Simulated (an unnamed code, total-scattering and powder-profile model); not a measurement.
## A powder scan of HAuS2

Simulated profile: kinematic lines, pseudo-Voigt shape with a Gaussian part from the instrument and a Lorentzian part 0.9λ/(D cos θ) + 4ε tan θ from the sample; no absorption or asymmetry.

Set-up: Cu Kα1+Kα2 X-rays, λ = 1.5406 Å (Kα1); 5° to 50° in steps of 0.01°; instrument width H² = U tan²θ + V tan θ + W with U = 0.0217, V = -0.00138, W = 0.00557 deg²; strongest peak 30000 counts, Poisson noise, background 1 % of it at low angle. The phase is pure HAuS2. A made-up structure: cell and coordinates come from a PBE relaxation of a made-up starting structure. Peaks picked from the smoothed scan:

| 2θ (°) | height | FWHM (°) |
| --- | --- | --- |
| 17.156 | 93.3 | 0.194 |
| 18.784 | 100.0 | 0.201 |
| 24.103 | 73.3 | 0.215 |
| 26.872 | 41.7 | 0.237 |
| 31.467 | 26.5 | 0.225 |
| 32.612 | 51.7 | 0.246 |
| 34.705 | 6.7 | 0.240 |
| 38.207 | 29.5 | 0.304 |
| 40.200 | 12.8 | 0.270 |
| 40.787 | 8.9 | 0.216 |
| 41.592 | 7.6 | 0.245 |
| 43.529 | 43.6 | 0.303 |
| 45.273 | 17.1 | 0.286 |
| 49.348 | 6.7 | 0.278 |

Picked widths are read at half the prominence, so those of peaks with close neighbours or at the end of the range are artefacts. Each line has a Kα2 partner, which isn't picked apart here.

Q: What cell do the peaks give, and how far can it be trusted?

On monoclinic axes (1/d² = h²a*² + k²b*² + l²c*² + 2hl a*c* cos β*) the peaks free of neighbours at other d are 17.156° = 001, 18.784° = 200, 24.103° = 2 0 -1, 31.467° = 1 1 -1, 32.612° = 111, 34.705° = 002, 41.592° = 202, 45.273° = 112, 49.348° = 4 0 -2. Least squares on the picked positions gives a = 9.4998 Å, b = 3.5422 Å, c = 5.1966 Å, β = 96.22°, r.m.s. 0.0045° in 2θ. The other picked peaks are weak, overlap or lie at the end of the range, and are left out of the fit. Where Kα1 and Kα2 aren't resolved the maximum lies above the Kα1 position, which biases the cell low.

The simulation used a = 9.5037 Å, b = 3.5450 Å, c = 5.1988 Å, β = 96.24° in C2/m, with crystallites of 60 nm and microstrain 0.0005; 19 lines above 0.2 % of the strongest lie in the range and 14 maxima were picked. The fitted edges miss the true ones by up to 0.0039 Å.

All indices obey h+k=2n, so the lattice is C-centred (C). The space group sets no further condition on zones or rows. Absences alone leave C2, Cm and C2/m; intensities must choose among them.

Measured cost: 20 s on 4 threads of Intel Xeon Platinum 8559C (Emerald Rapids), shared host (unnamed code, cell relaxation, PBE, HAuS2, 4 atoms, k-mesh 8×8×5, cutoff 420 eV).

[A formula made up here can match a known compound.]
